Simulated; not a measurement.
# Photoemission of amorphous SiO, part 5 of 7

Aim: make a small model of amorphous SiO and see how disorder spreads its core levels and valence spectrum.

DFT, LDA, plane-wave PAW, default files, scalar-relativistic.

So far. Step 5 (Dynamics at 300 K): Beyond half the shortest lattice vector, 4.0 Å, g(r) counts periodic images.

### 6. Relaxing the atoms

The quenched cell is relaxed to a local minimum.

Contents of input.yaml:

```yaml
crystal:
  lattice:
    - [7.9933902033, 0.0, 0.0]
    - [0.0, 7.9933902033, 0.0]
    - [0.0, 0.0, 7.9933902033]
  atoms:
    - { symbol: Si, position: [0.0934127393, 0.6100706038, 0.7785783413] }
    - { symbol: Si, position: [0.784038229, 0.0762727071, 0.425830724] }
    - { symbol: Si, position: [0.5402247569, 0.3472124483, 0.7802402936] }
    - { symbol: Si, position: [0.1497806935, 0.3697186397, 0.1408245359] }
    - { symbol: Si, position: [0.524266278, 0.6870816748, 0.634872599] }
    - { symbol: Si, position: [0.8766791806, 0.210480082, -0.1183054969] }
    - { symbol: Si, position: [1.073613549, 0.7744763578, 0.1669128404] }
    - { symbol: Si, position: [1.078834989, 0.0234381696, 0.3581472837] }
    - { symbol: Si, position: [0.250434097, 0.8580349171, 0.6475446249] }
    - { symbol: Si, position: [0.8170904786, 0.8086044133, 0.261162638] }
    - { symbol: Si, position: [0.3132782028, 0.8794699877, 0.0316162291] }
    - { symbol: Si, position: [0.5846877025, 0.6614854842, 0.9922066993] }
    - { symbol: Si, position: [0.6161039015, 0.1042072569, 0.1757692179] }
    - { symbol: Si, position: [0.7716190078, 0.4354262808, 0.5991351299] }
    - { symbol: Si, position: [0.4292987797, 0.3199312828, 0.0687829948] }
    - { symbol: O, position: [0.9608027936, 0.5169884112, 0.6579751833] }
    - { symbol: O, position: [1.1744366487, 1.0222783206, 0.5397823425] }
    - { symbol: O, position: [0.3854683637, 0.6834436445, 0.0218288283] }
    - { symbol: O, position: [0.593600052, 0.453431753, 0.0046590671] }
    - { symbol: O, position: [1.0215894836, 0.3045237555, -0.0056831475] }
    - { symbol: O, position: [0.7536598773, 1.1197600135, 0.0235671339] }
    - { symbol: O, position: [1.1376204738, 0.2191651418, 0.2728737409] }
    - { symbol: O, position: [0.2844709663, 0.9506624495, 0.842547653] }
    - { symbol: O, position: [0.4748034917, 0.9567676538, 0.1275662197] }
    - { symbol: O, position: [0.8097618358, 0.29632704, 0.4631222261] }
    - { symbol: O, position: [0.6412089429, 0.7369192279, 0.8137162684] }
    - { symbol: O, position: [0.6897714216, 0.5994159527, 0.5177342831] }
    - { symbol: O, position: [0.6952378878, 0.6840427093, 0.1570508218] }
    - { symbol: O, position: [0.4213597368, 0.517327751, 0.7019397649] }
    - { symbol: O, position: [1.1376903848, 0.5668064992, 0.2047035238] }
kpoints:
  mp_grid: { grid: [2, 2, 2] }
scf:
  occupations: { method: fermi_dirac, width: 0.03 }
  n_extra_bands: 23
hamiltonian:
  xc: lda
  pseudopotentials: { kind: paw }
output:
  forces: true
relax:
  f_tol: 0.05
  max_steps: 60
```

Started as:

```console
dft run input.yaml --threads 3 --pin off --max-ram 8192MiB --backend cpu --events-out ev --progress --plain --runs-dir out
```

Numbers of over 12 decimals in the logs are rounded to 6 here.

Output:

```text
[...]
Crystal: 30 atoms, lattice volume = 510.732 Å³
Basis set: ecut = 420 eV, 9939 PW (Γ)
Bands: 98, of which v1, the nominal top of the filled ones, is band 75 counted from 1 (74 counted from 0)
Symmetry: 1 space group operations
[...]
k-points: 8
[...]
SCF iter   1: F=—  HF=-17465.538225 eV  |F-HF|=—  |Δ(HF+E_count)|=         —  Δρ=1.16e-2  dr2=1.07e0  ethr=1.77e-3  ⟨swp⟩=6.1  Hψ=3697  notcnv=0  defer=79
[...]
SCF iter   7: F=-17465.275295 eV  HF=-17465.275298 eV  |F-HF|=2.72e-6  |Δ(HF+E_count)|=   1.46e-5  Δρ=5.01e-5  dr2=2.00e-5  ethr=4.17e-8  ⟨swp⟩=3.0  Hψ=2563  notcnv=0
SCF 1 converged in 7 iterations: F = -17465.275295 eV  dr2 = 2.00e-5
[...]
relax step   1: F+E_penalty+E_count = -17465.27529480 eV  Δ(F+E_penalty+E_count) = +0.000e0 eV  max|allowed force component| = 2.461e0 eV/Å  Δτ_max = 0.0000 Å  (7 SCF iters, dr2 threshold 6.25e-5 eV, accepted)
[...]
SCF iter   6: F=-17466.236104 eV  HF=-17466.236104 eV  |F-HF|=1.73e-7  |Δ(HF+E_count)|=   1.62e-5  Δρ=7.43e-5  dr2=3.29e-5  ethr=6.67e-8  ⟨swp⟩=3.0  Hψ=2647  notcnv=0
SCF 2 converged in 6 iterations: F = -17466.236104 eV  dr2 = 3.29e-5
relax step   2: F+E_penalty+E_count = -17466.23610429 eV  Δ(F+E_penalty+E_count) = -9.608e-1 eV  max|allowed force component| = 1.548e0 eV/Å  Δτ_max = 0.1939 Å  (6 SCF iters, dr2 threshold 1.00e-4 eV, accepted)
SCF iter   1: F=—  HF=-17466.910338 eV  |F-HF|=—  |Δ(HF+E_count)|=         —  Δρ=1.17e-2  dr2=4.55e-1  ethr=2.71e-3  ⟨swp⟩=5.6  Hψ=2356  notcnv=0  defer=53
[...]
SCF iter   6: F=-17466.784156 eV  HF=-17466.784180 eV  |F-HF|=2.39e-5  |Δ(HF+E_count)|=   2.99e-5  Δρ=9.50e-5  dr2=4.78e-5  ethr=6.67e-8  ⟨swp⟩=2.8  Hψ=2665  notcnv=0
SCF 3 converged in 6 iterations: F = -17466.784156 eV  dr2 = 4.78e-5
relax step   3: F+E_penalty+E_count = -17466.78415602 eV  Δ(F+E_penalty+E_count) = -5.481e-1 eV  max|allowed force component| = 1.142e0 eV/Å  Δτ_max = 0.1587 Å  (6 SCF iters, dr2 threshold 1.00e-4 eV, accepted)
[... from here on, the SCF cycles and remarks between the steps are left out ...]
relax step   4: F+E_penalty+E_count = -17467.11224361 eV  Δ(F+E_penalty+E_count) = -3.281e-1 eV  max|allowed force component| = 4.630e-1 eV/Å  Δτ_max = 0.2000 Å  (6 SCF iters, dr2 threshold 1.00e-4 eV, accepted)
relax step   5: F+E_penalty+E_count = -17467.23897197 eV  Δ(F+E_penalty+E_count) = -1.267e-1 eV  max|allowed force component| = 3.890e-1 eV/Å  Δτ_max = 0.2000 Å  (7 SCF iters, dr2 threshold 3.53e-5 eV, accepted)
relax step   6: F+E_penalty+E_count = -17467.31482005 eV  Δ(F+E_penalty+E_count) = -7.585e-2 eV  max|allowed force component| = 3.010e-1 eV/Å  Δτ_max = 0.1733 Å  (6 SCF iters, dr2 threshold 2.49e-5 eV, accepted)
relax step   7: F+E_penalty+E_count = -17467.38752648 eV  Δ(F+E_penalty+E_count) = -7.271e-2 eV  max|allowed force component| = 2.800e-1 eV/Å  Δτ_max = 0.1178 Å  (5 SCF iters, dr2 threshold 5.42e-5 eV, accepted)
relax step   8: F+E_penalty+E_count = -17467.46630790 eV  Δ(F+E_penalty+E_count) = -7.878e-2 eV  max|allowed force component| = 2.596e-1 eV/Å  Δτ_max = 0.1951 Å  (6 SCF iters, dr2 threshold 4.69e-5 eV, accepted)
relax step   9: F+E_penalty+E_count = -17467.50108143 eV  Δ(F+E_penalty+E_count) = -3.477e-2 eV  max|allowed force component| = 2.785e-1 eV/Å  Δτ_max = 0.1165 Å  (5 SCF iters, dr2 threshold 5.79e-5 eV, accepted)
relax step  10: F+E_penalty+E_count = -17467.52564019 eV  Δ(F+E_penalty+E_count) = -2.456e-2 eV  max|allowed force component| = 2.089e-1 eV/Å  Δτ_max = 0.0708 Å  (5 SCF iters, dr2 threshold 6.67e-5 eV, accepted)
relax step  11: F+E_penalty+E_count = -17467.53684498 eV  Δ(F+E_penalty+E_count) = -1.120e-2 eV  max|allowed force component| = 1.363e-1 eV/Å  Δτ_max = 0.0891 Å  (5 SCF iters, dr2 threshold 2.45e-5 eV, accepted)
relax step  12: F+E_penalty+E_count = -17467.48916722 eV  Δ(F+E_penalty+E_count) = +4.768e-2 eV  max|allowed force component| = 4.869e-1 eV/Å  Δτ_max = 0.2000 Å  (7 SCF iters, dr2 threshold 7.92e-6 eV, rejected (line search))
relax step  13: F+E_penalty+E_count = -17467.55638555 eV  Δ(F+E_penalty+E_count) = -1.954e-2 eV  max|allowed force component| = 8.652e-2 eV/Å  Δτ_max = 0.0770 Å  (9 SCF iters, accepted)
relax step  14: F+E_penalty+E_count = -17467.56698818 eV  Δ(F+E_penalty+E_count) = -1.060e-2 eV  max|allowed force component| = 8.493e-2 eV/Å  Δτ_max = 0.1000 Å  (7 SCF iters, dr2 threshold 3.01e-6 eV, accepted)
relax step  15: F+E_penalty+E_count = -17467.57165925 eV  Δ(F+E_penalty+E_count) = -4.671e-3 eV  max|allowed force component| = 1.808e-1 eV/Å  Δτ_max = 0.1465 Å  (8 SCF iters, dr2 threshold 2.90e-6 eV, accepted)
relax step  16: F+E_penalty+E_count = -17467.58073155 eV  Δ(F+E_penalty+E_count) = -9.072e-3 eV  max|allowed force component| = 1.314e-1 eV/Å  Δτ_max = 0.0369 Å  (5 SCF iters, dr2 threshold 3.15e-5 eV, accepted)
relax step  17: F+E_penalty+E_count = -17467.58854503 eV  Δ(F+E_penalty+E_count) = -7.813e-3 eV  max|allowed force component| = 1.213e-1 eV/Å  Δτ_max = 0.0588 Å  (6 SCF iters, dr2 threshold 9.11e-6 eV, accepted)
relax step  18: F+E_penalty+E_count = -17467.59635205 eV  Δ(F+E_penalty+E_count) = -7.807e-3 eV  max|allowed force component| = 2.000e-1 eV/Å  Δτ_max = 0.1015 Å  (7 SCF iters, dr2 threshold 7.76e-6 eV, accepted)
relax step  19: F+E_penalty+E_count = -17467.60194748 eV  Δ(F+E_penalty+E_count) = -5.595e-3 eV  max|allowed force component| = 2.273e-1 eV/Å  Δτ_max = 0.0653 Å  (5 SCF iters, dr2 threshold 3.41e-5 eV, accepted)
relax step  20: F+E_penalty+E_count = -17467.61140306 eV  Δ(F+E_penalty+E_count) = -9.456e-3 eV  max|allowed force component| = 1.858e-1 eV/Å  Δτ_max = 0.0446 Å  (5 SCF iters, dr2 threshold 5.17e-5 eV, accepted)
relax step  21: F+E_penalty+E_count = -17467.61827476 eV  Δ(F+E_penalty+E_count) = -6.872e-3 eV  max|allowed force component| = 1.214e-1 eV/Å  Δτ_max = 0.0659 Å  (5 SCF iters, dr2 threshold 2.31e-5 eV, accepted)
relax step  22: F+E_penalty+E_count = -17467.62354418 eV  Δ(F+E_penalty+E_count) = -5.269e-3 eV  max|allowed force component| = 9.842e-2 eV/Å  Δτ_max = 0.0701 Å  (6 SCF iters, dr2 threshold 6.29e-6 eV, accepted)
relax step  23: F+E_penalty+E_count = -17467.62857449 eV  Δ(F+E_penalty+E_count) = -5.030e-3 eV  max|allowed force component| = 9.076e-2 eV/Å  Δτ_max = 0.0870 Å  (6 SCF iters, dr2 threshold 4.13e-6 eV, accepted)
relax step  24: F+E_penalty+E_count = -17467.63121892 eV  Δ(F+E_penalty+E_count) = -2.644e-3 eV  max|allowed force component| = 6.690e-2 eV/Å  Δτ_max = 0.0317 Å  (5 SCF iters, dr2 threshold 5.42e-6 eV, accepted)
relax step  25: F+E_penalty+E_count = -17467.63333055 eV  Δ(F+E_penalty+E_count) = -2.112e-3 eV  max|allowed force component| = 5.703e-2 eV/Å  Δτ_max = 0.0406 Å  (8 SCF iters, accepted)
relax step  26: F+E_penalty+E_count = -17467.63396903 eV  Δ(F+E_penalty+E_count) = -6.385e-4 eV  max|allowed force component| = 5.227e-2 eV/Å  Δτ_max = 0.0169 Å  (7 SCF iters, accepted)
SCF iter   1: F=—  HF=-17467.634211 eV  |F-HF|=—  |Δ(HF+E_count)|=         —  Δρ=5.89e-4  dr2=1.30e-3  ethr=1.08e-5  ⟨swp⟩=2.5  Hψ=1619  notcnv=0  defer=135
[...]
SCF iter   7: F=-17467.634368 eV  HF=-17467.634368 eV  |F-HF|=1.74e-8  |Δ(HF+E_count)|=   2.06e-8  Δρ=2.72e-6  dr2=3.64e-8  ethr=6.67e-11  ⟨swp⟩=4.0  Hψ=2553  notcnv=0
SCF 27 converged in 7 iterations: F = -17467.634368 eV  dr2 = 3.64e-8
relax step  27: F+E_penalty+E_count = -17467.63436848 eV  Δ(F+E_penalty+E_count) = -3.994e-4 eV  max|allowed force component| = 3.458e-2 eV/Å  Δτ_max = 0.0204 Å  (7 SCF iters, accepted)
SCF converged after 7 iterations
Free energy (F): -17467.634368 eV
[...]
Internal energy: -17467.634368 eV  (E = F + TS)
E sigma→0 (E₀):  -17467.634368 eV
Fermi energy:    4.674044 eV
[...]
--- Forces (eV/Å), atoms counted from 1 ---
  atom   1  Si     0.03007057    -0.00260905    -0.03457472
  atom   2  Si     0.00221044    -0.01084433     0.00166200
  atom   3  Si    -0.01555545     0.00598847    -0.00378476
  atom   4  Si     0.00395964    -0.01520477     0.01136130
  atom   5  Si    -0.01532354    -0.00320386     0.01829114
  atom   6  Si    -0.02984023     0.02450611    -0.00382427
  atom   7  Si    -0.00303044    -0.00080719     0.00466867
  atom   8  Si     0.00031254     0.01183794     0.01086090
  atom   9  Si    -0.02058832    -0.00050727     0.03097512
  atom  10  Si     0.00312665    -0.01571435     0.00611072
  atom  11  Si    -0.00587204     0.00033210     0.00056774
  atom  12  Si    -0.00904847    -0.01023966    -0.00318760
  atom  13  Si     0.00566932    -0.00684503    -0.01021430
  atom  14  Si     0.01552614     0.00519286     0.02740314
  atom  15  Si     0.00277177    -0.00806986    -0.00156604
  atom  16  O     -0.01190714    -0.01607016    -0.01532566
  atom  17  O     -0.00578168    -0.00556691    -0.01571472
  atom  18  O     -0.00099796     0.00090451    -0.01052686
  atom  19  O      0.01079857     0.00236178    -0.00304153
  atom  20  O      0.01440466     0.00929786     0.01579180
  atom  21  O     -0.00743808    -0.00086431     0.00064168
  atom  22  O      0.00196780     0.01021160    -0.00986472
  atom  23  O      0.03121894     0.00981070    -0.00823890
  atom  24  O     -0.01112296    -0.00077421     0.00585040
  atom  25  O     -0.00746859     0.02065392    -0.00190002
  atom  26  O      0.00705918     0.00272253     0.00027941
  atom  27  O     -0.00035944    -0.01236269    -0.01009784
  atom  28  O      0.00127206     0.02143855    -0.00726739
  atom  29  O      0.01512436    -0.01147406     0.00530913
  atom  30  O     -0.00115263    -0.00415988    -0.00062275
  max |Σ_I F_I| component: 5.87e-5 eV/Å
--- Relaxed structure (27 steps of the walk, 26 accepted, 0 SCFs on fresh bases) ---
  F+E_penalty+E_count = -17467.63436848 eV   max|allowed force component| = 3.458e-2 eV/Å
  atoms:
    - { symbol: Si, position: [-0.012191, 0.559874, 0.766156] }
    - { symbol: Si, position: [0.810365, 0.080529, 0.345392] }
    - { symbol: Si, position: [0.492888, 0.352122, 0.793269] }
    - { symbol: Si, position: [0.198587, 0.381350, 0.226761] }
    - { symbol: Si, position: [0.443723, 0.652661, 0.621542] }
    - { symbol: Si, position: [0.982191, 0.261285, -0.072546] }
    - { symbol: Si, position: [1.148050, 0.774985, 0.249234] }
    - { symbol: Si, position: [1.099856, 0.041012, 0.391919] }
    - { symbol: Si, position: [0.193043, 0.816960, 0.679844] }
    - { symbol: Si, position: [0.887306, 0.852159, 0.174993] }
    - { symbol: Si, position: [0.343400, 0.866856, 0.051111] }
    - { symbol: Si, position: [0.617434, 0.673835, 0.949169] }
    - { symbol: Si, position: [0.655811, 0.137667, 0.109081] }
    - { symbol: Si, position: [0.684747, 0.400468, 0.570854] }
    - { symbol: Si, position: [0.460117, 0.340851, 0.077460] }
    - { symbol: O, position: [0.858911, 0.500924, 0.616430] }
    - { symbol: O, position: [1.148528, 0.996257, 0.589199] }
    - { symbol: O, position: [0.454717, 0.695629, 0.065302] }
    - { symbol: O, position: [0.607776, 0.467159, -0.045802] }
    - { symbol: O, position: [1.034016, 0.345069, 0.112876] }
    - { symbol: O, position: [0.787420, 1.184332, -0.047112] }
    - { symbol: O, position: [1.205777, 0.222782, 0.357256] }
    - { symbol: O, position: [0.262642, 0.879929, 0.864267] }
    - { symbol: O, position: [0.502260, 1.000103, 0.066651] }
    - { symbol: O, position: [0.726963, 0.232925, 0.470505] }
    - { symbol: O, position: [0.588576, 0.726197, 0.756624] }
    - { symbol: O, position: [0.561509, 0.544192, 0.485715] }
    - { symbol: O, position: [0.789139, 0.739189, 0.026741] }
    - { symbol: O, position: [0.354381, 0.495763, 0.730628] }
    - { symbol: O, position: [1.196903, 0.570709, 0.303184] }
```

Wall time 2.1 min (3 threads of Intel Xeon at 2.80GHz (Skylake/Cascade Lake), shared host); peak memory 1.2 GiB.

Step by step (22 of 27):

| step | energy less that of the first step (eV) | largest force component (eV/Å) |
| --- | --- | --- |
| 1 | 0.0000 | 2.4605 |
| 2 | -0.9608 | 1.5475 |
| 3 | -1.5089 | 1.1416 |
| 5 | -1.9637 | 0.3890 |
| 6 | -2.0395 | 0.3010 |
| 7 | -2.1122 | 0.2800 |
| 8 | -2.1910 | 0.2596 |
| 10 | -2.2503 | 0.2089 |
| 11 | -2.2615 | 0.1363 |
| 12 | -2.2139 | 0.4869 |
| 13 | -2.2811 | 0.0865 |
| 15 | -2.2964 | 0.1808 |
| 16 | -2.3054 | 0.1314 |
| 17 | -2.3132 | 0.1213 |
| 18 | -2.3211 | 0.2000 |
| 20 | -2.3361 | 0.1858 |
| 21 | -2.3430 | 0.1214 |
| 22 | -2.3482 | 0.0984 |
| 23 | -2.3533 | 0.0908 |
| 25 | -2.3580 | 0.0570 |
| 26 | -2.3587 | 0.0523 |
| 27 | -2.3591 | 0.0346 |

Relaxation step 12 was tried and not accepted.

The atoms that moved most (Å):

| atom | dx | dy | dz | length |
| --- | --- | --- | --- | --- |
| O28 | 0.751 | 0.441 | -1.042 | 1.357 |
| O27 | -1.025 | -0.441 | -0.256 | 1.145 |
| O20 | 0.099 | 0.324 | 0.948 | 1.006 |
| Si6 | 0.843 | 0.406 | 0.366 | 1.005 |
| Si10 | 0.561 | 0.348 | -0.689 | 0.954 |
| Si1 | -0.844 | -0.401 | -0.099 | 0.940 |
| O30 | 0.473 | 0.031 | 0.787 | 0.919 |
| O16 | -0.814 | -0.128 | -0.332 | 0.889 |

Numbers from this step:

| Item | Value |
| --- | --- |
| free energy | -17467.6344 eV |
| Fermi energy | 4.674 eV |
| gap by band count | 1.111 eV |

The relaxation ends 79 meV an atom lower, with a largest force component of 0.035 eV/Å.

(Continued in part 6 of 7.)

[Logs are printed without paths, hosts, clocks, repeated set-up lines and the standing remarks that a program may print on its own settings, such as how far it seeks lower states.]

[Hosts, paths, dates, database ids (printed as entryN), source tags and the programs' standing remarks are cut or masked in the printed files.]

[Maps of the electrostatic potential energy from the program leave out the sawtooth potential of an applied field or a dipole correction, so their vacuum need not be flat; work functions include it.]
